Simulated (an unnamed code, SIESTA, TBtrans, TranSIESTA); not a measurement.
# 2 layers of NaF(001) between Nb(100) leads: electron transport

Aim: how much does the transmission of 2 layers of NaF(001) between Nb(100) leads hang on the level of theory, and what does each level cost? The current runs along the third cell vector; the first and last atoms are layers of the leads.

Main program and level: SIESTA 5.4.2, TranSIESTA 5.4.2, TBtrans 5.4.2 and the unnamed code; PBE, numerical atomic orbitals (DZP), PseudoDojo norm-conserving files converted to PSML; other levels are named step by step, in the first sound run; inputs show where later runs differ.

## Step 1: The starting structure

The cell holds 16 atoms: 12 Nb, 2 F and 2 Na. Its edges and angles: a = 3.320 Å, b = 3.320 Å, c = 25.560 Å, α = 90.0°, β = 90.0°, γ = 90.0°. Regions: left electrode layer, 4 atoms (4 Nb); scattering region, 8 atoms (4 Nb, 2 F and 2 Na); right electrode layer, 4 atoms (4 Nb). The structure's axis is c.

As a file:

```xyz
16
Lattice="3.3200 0.0000 0.0000 0.0000 3.3200 0.0000 0.0000 0.0000 25.5600" Properties=species:S:1:pos:R:3 pbc="T T T"
Nb    0.0000    0.0000    0.8300
Nb    1.6600    1.6600    2.4900
Nb    0.0000    0.0000    4.1500
Nb    1.6600    1.6600    5.8100
Nb    0.0000    0.0000    7.4700
Nb    1.6600    1.6600    9.1300
F     1.6600    1.6600   11.6300
Na    0.0000    0.0000   11.6300
F     0.0000    0.0000   13.9300
Na    1.6600    1.6600   13.9300
Nb    0.0000    0.0000   16.4300
Nb    1.6600    1.6600   18.0900
Nb    0.0000    0.0000   19.7500
Nb    1.6600    1.6600   21.4100
Nb    0.0000    0.0000   23.0700
Nb    1.6600    1.6600   24.7300
```

## Step 2: Bulk run of the lead

First the electrode alone: a periodic run of one principal layer, saved for the self-energies. Its Fermi level is the reference for all that follows.

ELEC.fdf reads:

```
SystemLabel ELEC
NumberOfAtoms 4
NumberOfSpecies 3
%block ChemicalSpeciesLabel
  1 41 Nb
  2 9 F
  3 11 Na
%endblock ChemicalSpeciesLabel
LatticeConstant 1.0 Ang
%block LatticeVectors
  3.320000 0.000000 0.000000
  0.000000 3.320000 0.000000
  0.000000 0.000000 6.640000
%endblock LatticeVectors
AtomicCoordinatesFormat Ang
%block AtomicCoordinatesAndAtomicSpecies
  0.000000 0.000000 0.830000 1
  1.660000 1.660000 2.490000 1
  0.000000 0.000000 4.150000 1
  1.660000 1.660000 5.810000 1
%endblock AtomicCoordinatesAndAtomicSpecies
XC.Functional GGA
XC.Authors PBE
PAO.BasisSize DZP
PAO.EnergyShift 0.01 Ry
PAO.SplitNorm 0.15
Mesh.Cutoff 300 Ry
ElectronicTemperature 300 K
Spin non-polarized
MaxSCFIterations 200
SCF.MustConverge true
SCF.DM.Tolerance 0.0001
SCF.H.Tolerance 0.001 eV
SCF.Mixer.Method Pulay
SCF.Mixer.Weight 0.05
SCF.Mixer.History 10
WriteMullikenPop 1
%block kgrid.MonkhorstPack
  8 0 0 0.0
  0 8 0 0.0
  0 0 14 0.0
%endblock kgrid.MonkhorstPack
Diag.ParallelOverK true
TS.HS.Save true
TS.DE.Save true
```

Run with:

```bash
$ OMP_NUM_THREADS=1 mpirun -n 4 siesta ELEC.fdf > dzp.lead.out
```

The program printed:

```text
[set-up: chosen lines alone; mixer, timer, moment and ruler lines and repeats of a warning are left out throughout]
                           *  WELCOME TO SIESTA  *
reinit: Reading from file ELEC.fdf
reinit: System Label: ELEC
Semicore shell(s) with  8 electrons included in the valence for Nb
Semicore shell(s) with  8 electrons included in the valence for Na
%block PAO.Basis                 # Define Basis set
# WARNING: This information might be incomplete!
Nb                    5                    # Species label, number of l-shells
 n=4   0   1                         # n, l, Nzeta
   3.051
   1.000
 n=5   0   2                         # n, l, Nzeta
   7.969      5.996
   1.000      1.000
 n=4   1   1                         # n, l, Nzeta
   3.497
   1.000
 n=5   1   1                         # n, l, Nzeta
   7.969
   1.000
 n=4   2   2                         # n, l, Nzeta
   6.142      4.248
   1.000      1.000
F                     2                    # Species label, number of l-shells
 n=2   0   2                         # n, l, Nzeta
   3.215      2.050
   1.000      1.000
 n=2   1   2 P   1                   # n, l, Nzeta, Polarization, NzetaPol
   3.929      2.489
   1.000      1.000
Na                    4                    # Species label, number of l-shells
 n=2   0   1                         # n, l, Nzeta
   2.609
   1.000
 n=3   0   2                         # n, l, Nzeta
   8.808      6.635
   1.000      1.000
 n=2   1   1                         # n, l, Nzeta
   3.003
   1.000
 n=3   1   1                         # n, l, Nzeta
   8.808
   1.000
%endblock PAO.Basis
siesta: System type = bulk
initatomlists: Number of atoms, orbitals, and projectors:      4    76    72
redata: Spin configuration                          = none
redata: Mesh Cutoff                                 =   300.0000 Ry
redata: Max. number of SCF Iter                     =      200
Total number of electrons:    52.000000
siesta: k-grid: Number of k-points = 488
Attempting to read DM from file... Failed...
InitMesh: MESH = 36 x 36 x 72 = 93312
InitMesh: Mesh cutoff (required, used) =   300.000   324.961 Ry
[...]
iscf     Eharris(eV)        E_KS(eV)     FreeEng(eV)     dDmax    Ef(eV) dHmax(eV)
   scf:    1    -6754.070639    -6773.081475    -6773.093481  0.526254 -3.114716  5.686285
   scf:    2    -6774.182425    -6773.636657    -6773.648415  0.037986 -3.201738  5.223705
   scf:    3    -6778.350774    -6776.643032    -6776.654713  0.345090 -4.168446  0.108841
   scf:    4    -6776.640636    -6776.643887    -6776.656097  0.016405 -4.121318  0.179171
   scf:    5    -6776.647323    -6776.646011    -6776.658096  0.006923 -4.192911  0.007949
   scf:    6    -6776.646003    -6776.646008    -6776.658097  0.000390 -4.187787  0.004258
   scf:    7    -6776.646025    -6776.646017    -6776.658099  0.000296 -4.189107  0.000331
mix: Pulay -- inversion failed, > SVD [rank/size] 3 / 6
   scf:    8    -6776.646017    -6776.646017    -6776.658099  0.000004 -4.189087  0.000284
SCF Convergence by DM+H criterion
max |DM_out - DM_in|         :     0.0000039908
max |H_out - H_in|      (eV) :     0.0002842325
SCF cycle converged after 8 iterations
[...]
siesta: E_KS(eV) =            -6776.6460
[...]
Max    0.000000    constrained
[...]
siesta: Final energy (eV):
siesta:  Band Struct. =   -1416.635031
siesta:       Kinetic =    1967.028169
siesta:       Hartree =     814.526539
siesta:         Edftu =       0.000000
siesta:       Eso     =       0.000000
siesta:    Ext. field =       0.000000
siesta:         Exch. =   -1319.480680
siesta:         Corr. =     -99.450600
siesta:     Bulk bias =       0.000000
siesta:   Exch.-corr. =   -1418.931280
siesta:  Ion-electron =   -3940.577686
siesta:       Ion-ion =   -4198.691760
siesta:       Ekinion =       0.000000
siesta: D3 dispersion =       0.000000
siesta:         Total =   -6776.646017
siesta:         Fermi =      -4.189087
[...]
WARNING: BASIS_ENTHALPY and BASIS_HARRIS_ENTHALPY files are deprecated. They will be removed in future releases.
[...]
Mulliken Atomic Populations:
Atom #   charge [q] valence [e]  Species
     1     0.000000   13.000000  Nb
     2    -0.000000   13.000000  Nb
     3     0.000000   13.000000  Nb
     4    -0.000000   13.000000  Nb
--------------------
 Total     0.000000
[...]
Job completed
Job completed
```

It took 14 s on 4 MPI ranks of Arm Neoverse V1, shared host; peak memory 0.76 GiB.

This step gave:

* free energy: -6776.6581 eV
* Fermi energy: -4.189 eV
* orbitals: 76
* largest coupling past the next principal layer: 0 eV

SIESTA lists orbital radii in bohr. The longest on the lead's atoms, 7.97 bohr, is 4.22 Å, so two such orbitals overlap up to 8.43 Å; the nearest atoms of layers two apart are 8.63 Å apart. The projectors of the pseudopotentials let the Hamiltonian reach a little farther than the overlap.

The open system couples each principal layer to its neighbours alone. The stored Hamiltonian has no element past the next layer.

## Step 3: The junction at zero bias, case PBE, DZP

This step: PBE, numerical atomic orbitals (DZP), PseudoDojo norm-conserving files converted to PSML; open system by non-equilibrium Green functions (TranSIESTA 5.4.2).

Now the junction itself. A periodic cycle gives a start, then the density is found from Green functions with open boundaries, summed on a complex contour that starts below the deepest valence shell.

DEV.fdf reads:

```
SystemLabel DEV
NumberOfAtoms 16
NumberOfSpecies 3
%block ChemicalSpeciesLabel
  1 41 Nb
  2 9 F
  3 11 Na
%endblock ChemicalSpeciesLabel
LatticeConstant 1.0 Ang
%block LatticeVectors
  3.320000 0.000000 0.000000
  0.000000 3.320000 0.000000
  0.000000 0.000000 25.560000
%endblock LatticeVectors
AtomicCoordinatesFormat Ang
%block AtomicCoordinatesAndAtomicSpecies
  0.000000 0.000000 0.830000 1
  1.660000 1.660000 2.490000 1
  0.000000 0.000000 4.150000 1
  1.660000 1.660000 5.810000 1
  0.000000 0.000000 7.470000 1
  1.660000 1.660000 9.130000 1
  1.660000 1.660000 11.630000 2
  0.000000 0.000000 11.630000 3
  0.000000 0.000000 13.930000 2
  1.660000 1.660000 13.930000 3
  0.000000 0.000000 16.430000 1
  1.660000 1.660000 18.090000 1
  0.000000 0.000000 19.750000 1
  1.660000 1.660000 21.410000 1
  0.000000 0.000000 23.070000 1
  1.660000 1.660000 24.730000 1
%endblock AtomicCoordinatesAndAtomicSpecies
XC.Functional GGA
XC.Authors PBE
PAO.BasisSize DZP
PAO.EnergyShift 0.01 Ry
PAO.SplitNorm 0.15
Mesh.Cutoff 300 Ry
ElectronicTemperature 300 K
Spin non-polarized
MaxSCFIterations 200
SCF.MustConverge true
SCF.DM.Tolerance 0.002
SCF.H.Tolerance 0.03 eV
TS.SCF.DM.Tolerance 0.0001
TS.SCF.H.Tolerance 2.205e-04 Ry
SCF.Mixer.Method Pulay
SCF.Mixer.Weight 0.05
SCF.Mixer.History 10
WriteMullikenPop 1
%block kgrid.MonkhorstPack
  8 0 0 0.0
  0 8 0 0.0
  0 0 2 0.0
%endblock kgrid.MonkhorstPack
%block TS.Elecs
  Left
  Right
%endblock TS.Elecs
%block TS.Elec.Left
  HS ELEC.TSHS
  DM-init bulk
  chemical-potential Left
  semi-inf-direction -A3
  electrode-position 1
  bulk true
  Eta 0.0001 eV
  Out-of-core true
  tbt.Out-of-core false
%endblock TS.Elec.Left
%block TS.Elec.Right
  HS ELEC.TSHS
  DM-init bulk
  chemical-potential Right
  semi-inf-direction +A3
  electrode-position end -1
  bulk true
  Eta 0.0001 eV
  Out-of-core true
  tbt.Out-of-core false
%endblock TS.Elec.Right
%block TS.ChemPots
  Left
  Right
%endblock TS.ChemPots
%block TS.ChemPot.Left
  mu V/2
  contour.eq
    begin
      C-Left
      T-Left
    end
%endblock TS.ChemPot.Left
%block TS.Contour.C-Left
  part circle
  from -80.0 eV + V/2 to -10 kT + V/2
  points 40
  method g-legendre
%endblock TS.Contour.C-Left
%block TS.Contour.T-Left
  part tail
  from prev to inf
  points 10
  method g-fermi
%endblock TS.Contour.T-Left
%block TS.ChemPot.Right
  mu -V/2
  contour.eq
    begin
      C-Right
      T-Right
    end
%endblock TS.ChemPot.Right
%block TS.Contour.C-Right
  part circle
  from -80.0 eV - V/2 to -10 kT - V/2
  points 40
  method g-legendre
%endblock TS.Contour.C-Right
%block TS.Contour.T-Right
  part tail
  from prev to inf
  points 10
  method g-fermi
%endblock TS.Contour.T-Right
TS.Elecs.Neglect.Principal true
TS.Contours.Eq.Pole 2.5 eV
%block TS.Contours.nEq
  neq
%endblock TS.Contours.nEq
%block TS.Contour.nEq.neq
  part line
  from -|V|/2 - 5 kT to |V|/2 + 5 kT
  delta 0.02 eV
  method mid-rule
%endblock TS.Contour.nEq.neq
Diag.ParallelOverK true
SaveElectrostaticPotential true
DM.UseSaveDM true
SolutionMethod transiesta
TS.Voltage 0 eV
TS.SCF.dQ.Converge false
TS.Contours.nEq.Eta 0.005 eV
```

Run with:

```bash
$ OMP_NUM_THREADS=1 mpirun -n 4 siesta DEV.fdf > dzp.scf0.out
```

The program printed:

```text
[set-up: chosen lines alone; mixer, timer, moment and ruler lines and repeats of a warning are left out throughout]
                           *  WELCOME TO SIESTA  *
reinit: Reading from file DEV.fdf
reinit: System Label: DEV
Semicore shell(s) with  8 electrons included in the valence for Nb
Semicore shell(s) with  8 electrons included in the valence for Na
# WARNING: This information might be incomplete!
siesta: System type = bulk
initatomlists: Number of atoms, orbitals, and projectors:     16   272   258
redata: Spin configuration                          = none
redata: Mesh Cutoff                                 =   300.0000 Ry
redata: Max. number of SCF Iter                     =      200
Total number of electrons:   188.000000
siesta: k-grid: Number of k-points = 77
Electrode: Left has very few k-points in the semi-infinite direction, at least 20 is recommended.
ts: Voltage                                         =    0.0000 Volts
ts: Electronic temperature                          =  300.000000 K
ts: Solution method                                 =    BTD
ts:           >> Electrodes <<
ts: >> Left
ts:   Semi-infinite direction for electrode         = negative wrt. E3
ts:   Chemical shift                                =    0.000000 eV
ts:   Electronic temperature                        =  300.000000 K
ts:   Bulk H, S in electrode region                 =    T
ts: >> Right
ts:   Semi-infinite direction for electrode         = positive wrt. E3
ts:   Chemical shift                                =    0.000000 eV
ts:   Electronic temperature                        =  300.000000 K
ts:   Bulk H, S in electrode region                 =    T
ts:            >> Residual contour <<
ts:    Number of poles                              =   16
ts:          >> Equilibrium contour <<
 Left principal cell is perfect!
 Right principal cell is perfect!
Attempting to read DM, EDM from TSDE file... Failed...
Attempting to read DM from file... Failed...
transiesta: Initialization run using siesta
InitMesh: MESH = 36 x 36 x 270 = 349920
InitMesh: Mesh cutoff (required, used) =   300.000   308.395 Ry
[...]
iscf     Eharris(eV)        E_KS(eV)     FreeEng(eV)     dDmax    Ef(eV) dHmax(eV)
   scf:    1   -23947.605423   -24098.967460   -24098.993602  0.521933 -2.926211 83.141781
   scf:    2   -18659.819100   -22493.483555   -22493.516369  1.155571 -4.601841502.943471
   scf:    3   -24073.268621   -24147.659821   -24147.684540  1.003181 -3.124030 19.951542
   scf:    4   -24150.924261   -24149.347509   -24149.370979  0.027818 -3.211604 17.084240
   scf:    5   -24099.542931   -24139.312134   -24139.356143  0.248489 -3.860955 48.969398
   scf:    6   -24093.524173   -24146.229841   -24146.254792  0.224990 -3.664701 42.418927
   scf:    7   -22813.840882   -23755.677127   -23755.726820  0.571300 -4.362533226.572282
   scf:    8   -23722.693612   -23739.267273   -23739.317372  0.010040 -4.367932231.217404
   scf:    9   -23982.582047   -24146.588701   -24146.613583  0.615165 -4.172089 39.001689
   scf:   10   -24146.314879   -24146.816421   -24146.841065  0.055121 -4.264434 41.417205
   scf:   11   -24163.005060   -24156.618972   -24156.649802  0.054441 -4.326804 22.743012
   scf:   12   -24142.215034   -24150.227313   -24150.254298  0.037731 -4.296262 37.119850
[... 42 further cycles ...]
ts-scf:   29   -29748.717393   -29748.699803   -29748.699803  0.000250 -4.392570  0.121113
ts-q:         D        E1        C1        E2        C2         dQ
ts-q:    82.201    50.250     1.769    50.250     1.769 -0.110E-01
ts-scf:   30   -29748.547335   -29748.624218   -29748.624218  0.001253 -4.392570  0.016891
ts-q:    82.200    50.250     1.769    50.250     1.769 -0.117E-01
ts-scf:   31   -29748.589029   -29748.606807   -29748.606807  0.000321 -4.392570  0.012144
ts-q:    82.200    50.250     1.769    50.250     1.769 -0.124E-01
ts-scf:   32   -29748.576945   -29748.592027   -29748.592027  0.000226 -4.392570  0.011722
ts-q:    82.200    50.250     1.769    50.250     1.769 -0.123E-01
ts-scf:   33   -29748.618607   -29748.605289   -29748.605289  0.000368 -4.392570  0.005312
ts-q:    82.200    50.250     1.769    50.250     1.769 -0.120E-01
ts-scf:   34   -29748.670858   -29748.638004   -29748.638004  0.001020 -4.392570  0.008045
ts-q:    82.200    50.250     1.769    50.250     1.769 -0.122E-01
ts-scf:   35   -29748.627777   -29748.632936   -29748.632936  0.000093 -4.392570  0.004570
ts-q:    82.200    50.250     1.769    50.250     1.769 -0.122E-01
ts-scf:   36   -29748.639037   -29748.635999   -29748.635999  0.000208 -4.392570  0.002496
ts-q:    82.200    50.250     1.769    50.250     1.769 -0.124E-01
ts-scf:   37   -29748.626230   -29748.631149   -29748.631149  0.000165 -4.392570  0.002740
ts-q:    82.200    50.250     1.769    50.250     1.769 -0.123E-01
ts-scf:   38   -29748.630125   -29748.630629   -29748.630629  0.000172 -4.392570  0.002271
ts-q:    82.200    50.250     1.769    50.250     1.769 -0.123E-01
ts-scf:   39   -29748.620688   -29748.625656   -29748.625656  0.000219 -4.392570  0.000536
ts-q:    82.200    50.250     1.769    50.250     1.769 -0.123E-01
ts-scf:   40   -29748.622491   -29748.624079   -29748.624079  0.000022 -4.392570  0.000260
SCF Convergence by DM+H criterion
max |DM_out - DM_in|         :     0.0000222728
max |H_out - H_in|      (eV) :     0.0002604030
     Q(TS) - Q(dev)          :    -0.0123338206
SCF cycle converged after 40 iterations
[...]
siesta: E_KS(eV) =           -24161.1284
[...]
Max    1.219395    constrained
[...]
Max    1.219395    constrained
[...]
transiesta: Charge distribution, target =    188.00000
Total charge                  [Q]  :    187.98767
Device                        [D]  :     82.19981
Left                          [E1] :    50.25029
Left                 / device [C1] :     1.76879
Right                         [E2] :    50.25029
Right                / device [C2] :     1.76878
Other                         [O]  :      1.74971
Excess charge                [dQ]  : -1.23338E-02
[...]
siesta: Final energy (eV):
siesta:  Band Struct. =   -5133.666265
siesta:       Kinetic =    8293.061437
siesta:       Hartree =    4914.043081
siesta:         Edftu =       0.000000
siesta:       Eso     =       0.000000
siesta:    Ext. field =       0.000000
siesta:         Exch. =   -4596.620927
siesta:         Corr. =    -334.255345
siesta:     Bulk bias =       0.000000
siesta:   Exch.-corr. =   -4930.876272
siesta:  Ion-electron =  -19217.522591
siesta:       Ion-ion =  -13219.834074
siesta:       Ekinion =       0.000000
siesta: D3 dispersion =       0.000000
siesta:         Total =  -24161.128420
ts:         E-dN  =       0.000000
ts:     Band Stru =   -2310.956440
ts:       Kinetic =    4376.914091
ts:      Ion-elec =  -20888.870905
ts:         Total =  -29748.624079
siesta:         Fermi =      -4.392570
siesta: Atomic forces (eV/Ang):
siesta:      1   -0.000000   -0.000000    0.005929
siesta:      2   -0.000001    0.000001   -0.140431
siesta:      3   -0.000009    0.000027   -0.120127
siesta:      4    0.000010   -0.000021    1.128512
siesta:      5    0.000001   -0.000008    0.302243
siesta:      6   -0.000001    0.000002   -1.219317
siesta:      7    0.000000   -0.000000   -0.135063
siesta:      8    0.000000    0.000000   -0.138373
siesta:      9    0.000000   -0.000000    0.135083
siesta:     10    0.000000    0.000000    0.138348
siesta:     11   -0.000001    0.000002    1.219395
siesta:     12    0.000001   -0.000008   -0.302148
siesta:     13    0.000010   -0.000021   -1.128631
siesta:     14   -0.000009    0.000027    0.120084
siesta:     15   -0.000001    0.000001    0.140476
siesta:     16   -0.000000   -0.000000   -0.005979
siesta: ----------------------------------------
siesta:    Tot   -0.000000    0.000000    0.000000
[...]
WARNING: BASIS_ENTHALPY and BASIS_HARRIS_ENTHALPY files are deprecated. They will be removed in future releases.
[...]
Mulliken Atomic Populations:
Atom #   charge [q] valence [e]  Species
     1     0.000046   12.999954  Nb
     2     0.001386   12.998614  Nb
     3    -0.000492   13.000492  Nb
     4    -0.010479   13.010479  Nb
     5     0.008788   12.991212  Nb
     6     0.019694   12.980306  Nb
     7    -0.358987    7.358987  F
     8     0.346209    8.653791  Na
     9    -0.358986    7.358986  F
    10     0.346209    8.653791  Na
    11     0.019687   12.980313  Nb
    12     0.008791   12.991209  Nb
    13    -0.010473   13.010473  Nb
    14    -0.000491   13.000491  Nb
    15     0.001387   12.998613  Nb
    16     0.000046   12.999954  Nb
--------------------
 Total     0.012334
[...]
Job completed
Job completed
```

It took 5.2 min on 4 MPI ranks; peak memory 1.1 GiB.

Numbers from this step:

```
orbitals                         : 272
excess charge of the open region : -0.0123 e
```

The open region is not held to a fixed charge; it ends 0.012 electron under neutrality, which is small. The largest force on an atom between the electrode layers and over 3 Å from them is 1.2 eV/Å, so this geometry lies well off its minimum at this level.

[end of part 1 of 4]

[Logs are printed without paths, hosts, clocks, repeated set-up lines and the standing remarks that a program may print on its own settings, such as how far it seeks lower states.]

[Hosts, paths, dates, database ids (printed as entryN), source tags and the programs' standing remarks are cut or masked in the printed files.]

[The hand estimate by Mott's formula is printed only where it lies within 25 % of the full integral.]
